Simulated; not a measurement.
# Calculated records

## AlGePb: relaxing a made-up structure

It takes space group P-6m2 (No. 187, hexagonal). The conventional cell has a = 4.290 Å, b = 4.290 Å, c = 4.444 Å, α = 90.00°, β = 90.00°, γ = 120.00°. Nearest to Pb lie 6 Ge at 3.33 Å and 6 Al at 3.33 Å. Ge has 3 Al at 2.48 Å and 6 Pb at 3.33 Å nearest. Al has 3 Ge at 2.48 Å and 6 Pb at 3.33 Å nearest. Farther neighbours are not listed.

```xyz
3
Lattice="4.2897 0.0000 0.0000 -2.1448 3.7150 0.0000 0.0000 0.0000 4.4441" Properties=species:S:1:pos:R:3 pbc="T T T"
Pb    0.0000    0.0000    0.0000
Ge    0.0000    2.4767    2.2221
Al    2.1448    1.2383    2.2221
```

```
method               : DFT, PBEsol, plane-wave PAW, files of the set soft_1, scalar-relativistic, no spin, cell and ions relaxed at zero pressure; PAW set soft_1 (and 1 further level or step)
program              : unnamed code
settings of one run  : cutoff 420 eV, 8×8×6 k-mesh, Fermi-Dirac occupations, smearing width 0.05 eV, PAW set soft 1
cost                 : 2 runs, 28 s in all on 4 threads of Intel Xeon Platinum 8259CL at 2.50GHz (Skylake/Cascade Lake), shared host (the runs of this entry)
notes                : Bands cross the Fermi level, so it is a metal or semimetal at this level. The electron count is odd, which forces that without spin polarisation or a larger cell. Spin-orbit coupling is left out, which can matter for elements this heavy.
space group, relaxed : P-6m2
conventional cell    : a = 4.290, b = 4.290, c = 4.444 Å; α = 90.0°, β = 90.0°, γ = 120.0°
volume per atom      : 23.61 Å³ (guess 20.59)
```

AlGePb relaxes to P-6m2 with a = 4.290, b = 4.290 and c = 4.444 Å. The guessed volume was 13 % too small.

[Logs are printed without paths, hosts, clocks, repeated set-up lines and the standing remarks that a program may print on its own settings, such as how far it seeks lower states.]

[Hosts, paths, dates, database ids (printed as entryN), source tags and the programs' standing remarks are cut or masked in the printed files.]
